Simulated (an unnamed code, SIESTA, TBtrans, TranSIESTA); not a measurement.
# Green-function transport: Ca(111) with the stacking steps - -

Which level of theory is enough for the transmission of Ca(111) with the stacking steps - -? The current runs along the third cell vector; the first and last atoms are layers of the leads.

Main program and level: SIESTA 5.4.2, TranSIESTA 5.4.2, TBtrans 5.4.2 and the unnamed code; PBE, numerical atomic orbitals (DZP), PseudoDojo norm-conserving files converted to PSML; other levels are named step by step, in the first sound run; inputs show where later runs differ.

## (1) Starting point

The cell holds 16 atoms: 16 Ca. Cell: a = 3.903 Å, b = 3.903 Å, c = 50.992 Å, α = 90.0°, β = 90.0°, γ = 60.0°. Regions: left electrode layer, 3 atoms (3 Ca); scattering region, 10 atoms (10 Ca); right electrode layer, 3 atoms (3 Ca). The structure's axis is c.

Coordinates:

```
Ca
1.0
     3.90323    0.00000    0.00000
     1.95161    3.38030    0.00000
     0.00000    0.00000   50.99158
Ca
16
Cartesian
  0.0000 0.0000 1.5935
  1.9516 1.1268 4.7805
  3.9032 2.2535 7.9674
  0.0000 0.0000 11.1544
  1.9516 1.1268 14.3414
  3.9032 2.2535 17.5284
  1.9516 1.1268 20.7153
  0.0000 0.0000 23.9023
  1.9516 1.1268 27.0893
  3.9032 2.2535 30.2762
  0.0000 0.0000 33.4632
  1.9516 1.1268 36.6502
  3.9032 2.2535 39.8372
  0.0000 0.0000 43.0241
  1.9516 1.1268 46.2111
  3.9032 2.2535 49.3981
```

## (2) The electrode

The half-infinite leads enter through self-energies, which come from the Hamiltonian of one bulk principal layer. This run also gives the lead's Fermi level, to which the junction is matched.

Input file ELEC.fdf:

```
SystemLabel ELEC
NumberOfAtoms 3
NumberOfSpecies 1
%block ChemicalSpeciesLabel
  1 20 Ca
%endblock ChemicalSpeciesLabel
LatticeConstant 1.0 Ang
%block LatticeVectors
  3.903229 0.000000 0.000000
  1.951615 3.380296 0.000000
  0.000000 0.000000 9.560920
%endblock LatticeVectors
AtomicCoordinatesFormat Ang
%block AtomicCoordinatesAndAtomicSpecies
  0.000000 0.000000 1.593487 1
  1.951615 1.126765 4.780460 1
  3.903229 2.253531 7.967434 1
%endblock AtomicCoordinatesAndAtomicSpecies
XC.Functional GGA
XC.Authors PBE
PAO.BasisSize DZP
PAO.EnergyShift 0.01 Ry
PAO.SplitNorm 0.15
Mesh.Cutoff 300 Ry
ElectronicTemperature 300 K
Spin non-polarized
MaxSCFIterations 200
SCF.MustConverge true
SCF.DM.Tolerance 0.0001
SCF.H.Tolerance 0.001 eV
SCF.Mixer.Method Pulay
SCF.Mixer.Weight 0.05
SCF.Mixer.History 10
WriteMullikenPop 1
%block kgrid.MonkhorstPack
  8 0 0 0.0
  0 8 0 0.0
  0 0 10 0.0
%endblock kgrid.MonkhorstPack
Diag.ParallelOverK true
TS.HS.Save true
TS.DE.Save true
```

Launch:

```
OMP_NUM_THREADS=1 mpirun -n 4 siesta ELEC.fdf > dzp.lead.out
```

The log of the run:

```text
[set-up: chosen lines alone; mixer, timer, moment and ruler lines and repeats of a warning are left out throughout]
                           *  WELCOME TO SIESTA  *
reinit: Reading from file ELEC.fdf
reinit: System Label: ELEC
Semicore shell(s) with  8 electrons included in the valence for Ca
%block PAO.Basis                 # Define Basis set
# WARNING: This information might be incomplete!
Ca                    4                    # Species label, number of l-shells
 n=3   0   1                         # n, l, Nzeta
   3.189
   1.000
 n=4   0   2                         # n, l, Nzeta
   8.412      6.393
   1.000      1.000
 n=3   1   1                         # n, l, Nzeta
   3.626
   1.000
 n=4   1   1                         # n, l, Nzeta
   8.412
   1.000
%endblock PAO.Basis
siesta: System type = bulk
initatomlists: Number of atoms, orbitals, and projectors:      3    27    54
redata: Spin configuration                          = none
redata: Mesh Cutoff                                 =   300.0000 Ry
redata: Max. number of SCF Iter                     =      200
Total number of electrons:    30.000000
siesta: k-grid: Number of k-points = 360
Attempting to read DM from file... Failed...
InitMesh: MESH = 36 x 36 x 100 = 129600
InitMesh: Mesh cutoff (required, used) =   300.000   302.345 Ry
[...]
iscf     Eharris(eV)        E_KS(eV)     FreeEng(eV)     dDmax    Ef(eV) dHmax(eV)
   scf:    1    -3149.948983    -3156.139180    -3156.144256  0.453976 -3.015260  2.284363
   scf:    2    -3156.177379    -3156.158341    -3156.163428  0.010635 -3.021040  2.142447
   scf:    3    -3156.401813    -3156.292392    -3156.297595  0.144338 -3.104606  0.026425
   scf:    4    -3156.287525    -3156.290177    -3156.295389  0.018648 -3.119076  0.280747
   scf:    5    -3156.294271    -3156.292403    -3156.297604  0.016437 -3.110734  0.015495
   scf:    6    -3156.292416    -3156.292410    -3156.297611  0.000825 -3.110572  0.002522
mix: Pulay -- inversion failed, > SVD [rank/size] 3 / 5
   scf:    7    -3156.292410    -3156.292410    -3156.297611  0.000156 -3.110487  0.000029
   scf:    8    -3156.292410    -3156.292410    -3156.297611  0.000001 -3.110486  0.000026
SCF Convergence by DM+H criterion
max |DM_out - DM_in|         :     0.0000007185
max |H_out - H_in|      (eV) :     0.0000261075
SCF cycle converged after 8 iterations
[...]
siesta: E_KS(eV) =            -3156.2924
[...]
Max    0.000479    constrained
[...]
siesta: Final energy (eV):
siesta:  Band Struct. =    -806.712752
siesta:       Kinetic =    1058.421541
siesta:       Hartree =     788.598043
siesta:         Edftu =       0.000000
siesta:       Eso     =       0.000000
siesta:    Ext. field =       0.000000
siesta:         Exch. =    -551.104997
siesta:         Corr. =     -40.062578
siesta:     Bulk bias =       0.000000
siesta:   Exch.-corr. =    -591.167575
siesta:  Ion-electron =   -2885.791706
siesta:       Ion-ion =   -1526.352713
siesta:       Ekinion =       0.000000
siesta: D3 dispersion =       0.000000
siesta:         Total =   -3156.292410
siesta:         Fermi =      -3.110486
[...]
WARNING: BASIS_ENTHALPY and BASIS_HARRIS_ENTHALPY files are deprecated. They will be removed in future releases.
[...]
Mulliken Atomic Populations:
Atom #   charge [q] valence [e]  Species
     1     0.000008    9.999992  Ca
     2    -0.000016   10.000016  Ca
     3     0.000008    9.999992  Ca
--------------------
 Total    -0.000000
[...]
Job completed
Job completed
```

Run time: 2.2 s. Hardware: 4 MPI ranks of Intel Xeon 6975P-C (Granite Rapids), shared host; peak memory 0.7 GiB.

This step gave:

| Item | Value |
| --- | --- |
| free energy | -3156.2976 eV |
| Fermi energy | -3.110 eV |
| orbitals | 27 |
| largest coupling past the next principal layer | 0 eV |

SIESTA lists orbital radii in bohr. The longest on the lead's atoms, 8.41 bohr, is 4.45 Å, so two such orbitals overlap up to 8.90 Å; the nearest atoms of layers two apart are 12.95 Å apart. The projectors of the pseudopotentials let the Hamiltonian reach a little farther than the overlap.

The open system couples each principal layer to its neighbours alone. The stored Hamiltonian has no element past the next layer.

## (3) Self-consistent junction, 0 V, case PBE, DZP

This step: PBE, numerical atomic orbitals (DZP), PseudoDojo norm-conserving files converted to PSML; open system by non-equilibrium Green functions (TranSIESTA 5.4.2).

Now the junction itself. A periodic cycle gives a start, then the density is found from Green functions with open boundaries, summed on a complex contour that starts below the deepest valence shell.

Input file DEV.fdf:

```
SystemLabel DEV
NumberOfAtoms 16
NumberOfSpecies 1
%block ChemicalSpeciesLabel
  1 20 Ca
%endblock ChemicalSpeciesLabel
LatticeConstant 1.0 Ang
%block LatticeVectors
  3.903229 0.000000 0.000000
  1.951615 3.380296 0.000000
  0.000000 0.000000 50.991576
%endblock LatticeVectors
AtomicCoordinatesFormat Ang
%block AtomicCoordinatesAndAtomicSpecies
  0.000000 0.000000 1.593487 1
  1.951615 1.126765 4.780460 1
  3.903229 2.253531 7.967434 1
  0.000000 0.000000 11.154407 1
  1.951615 1.126765 14.341381 1
  3.903229 2.253531 17.528354 1
  1.951615 1.126765 20.715328 1
  0.000000 0.000000 23.902301 1
  1.951615 1.126765 27.089275 1
  3.903229 2.253531 30.276248 1
  0.000000 0.000000 33.463222 1
  1.951615 1.126765 36.650195 1
  3.903229 2.253531 39.837169 1
  0.000000 0.000000 43.024142 1
  1.951615 1.126765 46.211116 1
  3.903229 2.253531 49.398089 1
%endblock AtomicCoordinatesAndAtomicSpecies
XC.Functional GGA
XC.Authors PBE
PAO.BasisSize DZP
PAO.EnergyShift 0.01 Ry
PAO.SplitNorm 0.15
Mesh.Cutoff 300 Ry
ElectronicTemperature 300 K
Spin non-polarized
MaxSCFIterations 200
SCF.MustConverge true
SCF.DM.Tolerance 0.002
SCF.H.Tolerance 0.03 eV
TS.SCF.DM.Tolerance 0.0001
TS.SCF.H.Tolerance 2.205e-04 Ry
SCF.Mixer.Method Pulay
SCF.Mixer.Weight 0.05
SCF.Mixer.History 10
WriteMullikenPop 1
%block kgrid.MonkhorstPack
  8 0 0 0.0
  0 8 0 0.0
  0 0 2 0.0
%endblock kgrid.MonkhorstPack
%block TS.Elecs
  Left
  Right
%endblock TS.Elecs
%block TS.Elec.Left
  HS ELEC.TSHS
  DM-init bulk
  chemical-potential Left
  semi-inf-direction -A3
  electrode-position 1
  bulk true
  Eta 0.0001 eV
  Out-of-core true
  tbt.Out-of-core false
%endblock TS.Elec.Left
%block TS.Elec.Right
  HS ELEC.TSHS
  DM-init bulk
  chemical-potential Right
  semi-inf-direction +A3
  electrode-position end -1
  bulk true
  Eta 0.0001 eV
  Out-of-core true
  tbt.Out-of-core false
%endblock TS.Elec.Right
%block TS.ChemPots
  Left
  Right
%endblock TS.ChemPots
%block TS.ChemPot.Left
  mu V/2
  contour.eq
    begin
      C-Left
      T-Left
    end
%endblock TS.ChemPot.Left
%block TS.Contour.C-Left
  part circle
  from -70.0 eV + V/2 to -10 kT + V/2
  points 40
  method g-legendre
%endblock TS.Contour.C-Left
%block TS.Contour.T-Left
  part tail
  from prev to inf
  points 10
  method g-fermi
%endblock TS.Contour.T-Left
%block TS.ChemPot.Right
  mu -V/2
  contour.eq
    begin
      C-Right
      T-Right
    end
%endblock TS.ChemPot.Right
%block TS.Contour.C-Right
  part circle
  from -70.0 eV - V/2 to -10 kT - V/2
  points 40
  method g-legendre
%endblock TS.Contour.C-Right
%block TS.Contour.T-Right
  part tail
  from prev to inf
  points 10
  method g-fermi
%endblock TS.Contour.T-Right
TS.Elecs.Neglect.Principal true
TS.Contours.Eq.Pole 2.5 eV
%block TS.Contours.nEq
  neq
%endblock TS.Contours.nEq
%block TS.Contour.nEq.neq
  part line
  from -|V|/2 - 5 kT to |V|/2 + 5 kT
  delta 0.02 eV
  method mid-rule
%endblock TS.Contour.nEq.neq
Diag.ParallelOverK true
SaveElectrostaticPotential true
DM.UseSaveDM true
SolutionMethod transiesta
TS.Voltage 0 eV
TS.SCF.dQ.Converge false
TS.Contours.nEq.Eta 0.005 eV
```

Launch:

```
OMP_NUM_THREADS=1 mpirun -n 4 siesta DEV.fdf > dzp.scf0.out
```

The log of the run:

```text
[set-up: chosen lines alone; mixer, timer, moment and ruler lines and repeats of a warning are left out throughout]
                           *  WELCOME TO SIESTA  *
reinit: Reading from file DEV.fdf
reinit: System Label: DEV
Semicore shell(s) with  8 electrons included in the valence for Ca
# WARNING: This information might be incomplete!
siesta: System type = bulk
initatomlists: Number of atoms, orbitals, and projectors:     16   144   288
redata: Spin configuration                          = none
redata: Mesh Cutoff                                 =   300.0000 Ry
redata: Max. number of SCF Iter                     =      200
Total number of electrons:   160.000000
siesta: k-grid: Number of k-points = 77
Electrode: Left has very few k-points in the semi-infinite direction, at least 20 is recommended.
ts: Voltage                                         =    0.0000 Volts
ts: Electronic temperature                          =  300.000000 K
ts: Solution method                                 =    BTD
ts:           >> Electrodes <<
ts: >> Left
ts:   Semi-infinite direction for electrode         = negative wrt. E3
ts:   Chemical shift                                =    0.000000 eV
ts:   Electronic temperature                        =  300.000000 K
ts:   Bulk H, S in electrode region                 =    T
ts: >> Right
ts:   Semi-infinite direction for electrode         = positive wrt. E3
ts:   Chemical shift                                =    0.000000 eV
ts:   Electronic temperature                        =  300.000000 K
ts:   Bulk H, S in electrode region                 =    T
ts:            >> Residual contour <<
ts:    Number of poles                              =   16
ts:          >> Equilibrium contour <<
 Left principal cell is perfect!
 Right principal cell is perfect!
Attempting to read DM, EDM from TSDE file... Failed...
Attempting to read DM from file... Failed...
transiesta: Initialization run using siesta
InitMesh: MESH = 36 x 36 x 540 = 699840
InitMesh: Mesh cutoff (required, used) =   300.000   309.951 Ry
[...]
iscf     Eharris(eV)        E_KS(eV)     FreeEng(eV)     dDmax    Ef(eV) dHmax(eV)
   scf:    1   -16799.754965   -16832.754896   -16832.773843  0.454566 -3.000438  3.876279
   scf:    2   -16831.970259   -16832.558114   -16832.576975  0.038690 -3.050692  8.069283
   scf:    3   -16831.353817   -16832.570415   -16832.589514  0.055692 -3.011585 11.077089
   scf:    4   -16833.069580   -16832.834059   -16832.853302  0.051386 -3.105584 10.928833
   scf:    5   -16833.946230   -16833.575228   -16833.594769  0.130746 -3.437880  0.580373
   scf:    6   -16833.576962   -16833.576369   -16833.595916  0.002595 -3.444119  0.265572
   scf:    7   -16833.576326   -16833.576367   -16833.595913  0.000432 -3.445089  0.238142
   scf:    8   -16833.576930   -16833.576759   -16833.596299  0.004302 -3.447621  0.130286
   scf:    9   -16833.576818   -16833.576794   -16833.596335  0.000647 -3.451188  0.094582
   scf:   10   -16833.576824   -16833.576820   -16833.596369  0.000907 -3.461049  0.065478
   scf:   11   -16833.576320   -16833.576706   -16833.596254  0.002149 -3.463536  0.113273
   scf:   12   -16833.576842   -16833.576851   -16833.596402  0.001597 -3.466051  0.015763
SCF Convergence by DM+H criterion
max |DM_out - DM_in|         :     0.0015972773
max |H_out - H_in|      (eV) :     0.0157628770
SCF cycle converged after 12 iterations
[...]
*  WELCOME TO TRANSIESTA  *
[...]
transiesta: Initializing bulk DM in electrodes.
[...]
transiesta: Charge distribution, target =    160.00000
Total charge                  [Q]  :    160.00173
Device                        [D]  :     99.77485
Left                          [E1] :    29.77699
Left                 / device [C1] :     0.22547
Right                         [E2] :    29.77699
Right                / device [C2] :     0.22442
Other                         [O]  :      0.22301
Excess charge                [dQ]  :  1.72886E-03
ts-q:         D        E1        C1        E2        C2         dQ
ts-q:    99.857    29.777     0.247    29.777     0.238  0.118E+00
[...]
iscf     Eharris(eV)        E_KS(eV)     FreeEng(eV)     dDmax    Ef(eV) dHmax(eV)
ts-scf:    1   -19493.779301   -19493.364384   -19493.364384  0.025835 -3.466051  2.124292
ts-q:    99.300    29.777     0.135    29.777     0.181 -0.607E+00
ts-scf:    2   -19478.061637   -19489.419896   -19489.419896  0.101645 -3.466051 14.666652
ts-q:    99.781    29.777     0.224    29.777     0.215 -0.291E-02
ts-scf:    3   -19495.074852   -19492.765258   -19492.765258  0.090167 -3.466051  1.426445
ts-q:    99.783    29.777     0.221    29.777     0.226  0.654E-02
ts-scf:    4   -19492.908359   -19492.847088   -19492.847088  0.007333 -3.466051  0.662877
ts-q:    99.778    29.777     0.226    29.777     0.226  0.656E-02
ts-scf:    5   -19492.897391   -19492.873973   -19492.873973  0.002834 -3.466051  0.059709
ts-q:    99.777    29.777     0.225    29.777     0.224  0.343E-02
ts-scf:    6   -19492.833562   -19492.854346   -19492.854346  0.001137 -3.466051  0.041854
ts-q:    99.776    29.777     0.225    29.777     0.224  0.244E-02
ts-scf:    7   -19492.843279   -19492.849005   -19492.849005  0.000537 -3.466051  0.011263
ts-q:    99.777    29.777     0.224    29.777     0.224  0.177E-02
ts-scf:    8   -19492.833665   -19492.841459   -19492.841459  0.000553 -3.466051  0.007831
ts-q:    99.777    29.777     0.224    29.777     0.224  0.223E-02
ts-scf:    9   -19492.843054   -19492.842174   -19492.842174  0.000401 -3.466051  0.009138
ts-q:    99.777    29.777     0.224    29.777     0.223  0.114E-02
ts-scf:   10   -19492.827243   -19492.834913   -19492.834913  0.000214 -3.466051  0.015090
ts-q:    99.779    29.777     0.226    29.777     0.224  0.544E-02
ts-scf:   11   -19492.886983   -19492.860227   -19492.860227  0.000943 -3.466051  0.085986
ts-q:    99.777    29.777     0.224    29.777     0.223  0.182E-02
ts-scf:   12   -19492.815459   -19492.838539   -19492.838539  0.000768 -3.466051  0.001871
ts-q:    99.777    29.777     0.224    29.777     0.223  0.180E-02
ts-scf:   13   -19492.838094   -19492.838321   -19492.838321  0.000006 -3.466051  0.001259
SCF Convergence by DM+H criterion
max |DM_out - DM_in|         :     0.0000061678
max |H_out - H_in|      (eV) :     0.0012594036
     Q(TS) - Q(dev)          :     0.0017963657
SCF cycle converged after 13 iterations
[...]
siesta: E_KS(eV) =           -16833.6067
[...]
Max    0.019275    constrained
[...]
Max    0.018718    constrained
[...]
transiesta: Charge distribution, target =    160.00000
Total charge                  [Q]  :    160.00180
Device                        [D]  :     99.77727
Left                          [E1] :    29.77699
Left                 / device [C1] :     0.22407
Right                         [E2] :    29.77699
Right                / device [C2] :     0.22348
Other                         [O]  :      0.22301
Excess charge                [dQ]  :  1.79637E-03
[...]
siesta: Final energy (eV):
siesta:  Band Struct. =   -4360.998330
siesta:       Kinetic =    5645.073140
siesta:       Hartree =    4147.432215
siesta:         Edftu =       0.000000
siesta:       Eso     =       0.000000
siesta:    Ext. field =       0.000000
siesta:         Exch. =   -2939.259815
siesta:         Corr. =    -213.671310
siesta:     Bulk bias =       0.000000
siesta:   Exch.-corr. =   -3152.931125
siesta:  Ion-electron =  -15332.680449
siesta:       Ion-ion =   -8140.500492
siesta:       Ekinion =       0.000000
siesta: D3 dispersion =       0.000000
siesta:         Total =  -16833.606710
ts:         E-dN  =       0.000000
ts:     Band Stru =   -2723.520775
ts:       Kinetic =    3529.435900
ts:      Ion-elec =  -15876.274820
ts:         Total =  -19492.838321
siesta:         Fermi =      -3.466051
[...]
WARNING: BASIS_ENTHALPY and BASIS_HARRIS_ENTHALPY files are deprecated. They will be removed in future releases.
[...]
Mulliken Atomic Populations:
Atom #   charge [q] valence [e]  Species
     1     0.000008    9.999992  Ca
     2    -0.000126   10.000126  Ca
     3    -0.000409   10.000409  Ca
     4     0.003323    9.996677  Ca
     5     0.001974    9.998026  Ca
     6    -0.006921   10.006921  Ca
     7     0.002756    9.997244  Ca
     8    -0.006903   10.006903  Ca
     9     0.001988    9.998012  Ca
    10     0.003017    9.996983  Ca
    11     0.000535    9.999465  Ca
    12    -0.000237   10.000237  Ca
    13    -0.000568   10.000568  Ca
    14    -0.000119   10.000119  Ca
    15    -0.000121   10.000121  Ca
    16     0.000008    9.999992  Ca
--------------------
 Total    -0.001796
[...]
Job completed
Job completed
```

Wall time 17 s (4 MPI ranks); peak memory 0.9 GiB.

This step gave:

```
orbitals                         : 144
excess charge of the open region : 0.0018 e
```

The open region is not held to a fixed charge; it ends 0.0018 electron over neutrality, which is small.

(Continued in part 2 of 5.)

[Logs are printed without paths, hosts, clocks, repeated set-up lines and the standing remarks that a program may print on its own settings, such as how far it seeks lower states.]

[Hosts, paths, dates, database ids (printed as entryN), source tags and the programs' standing remarks are cut or masked in the printed files.]

[The hand estimate by Mott's formula is printed only where it lies within 25 % of the full integral.]
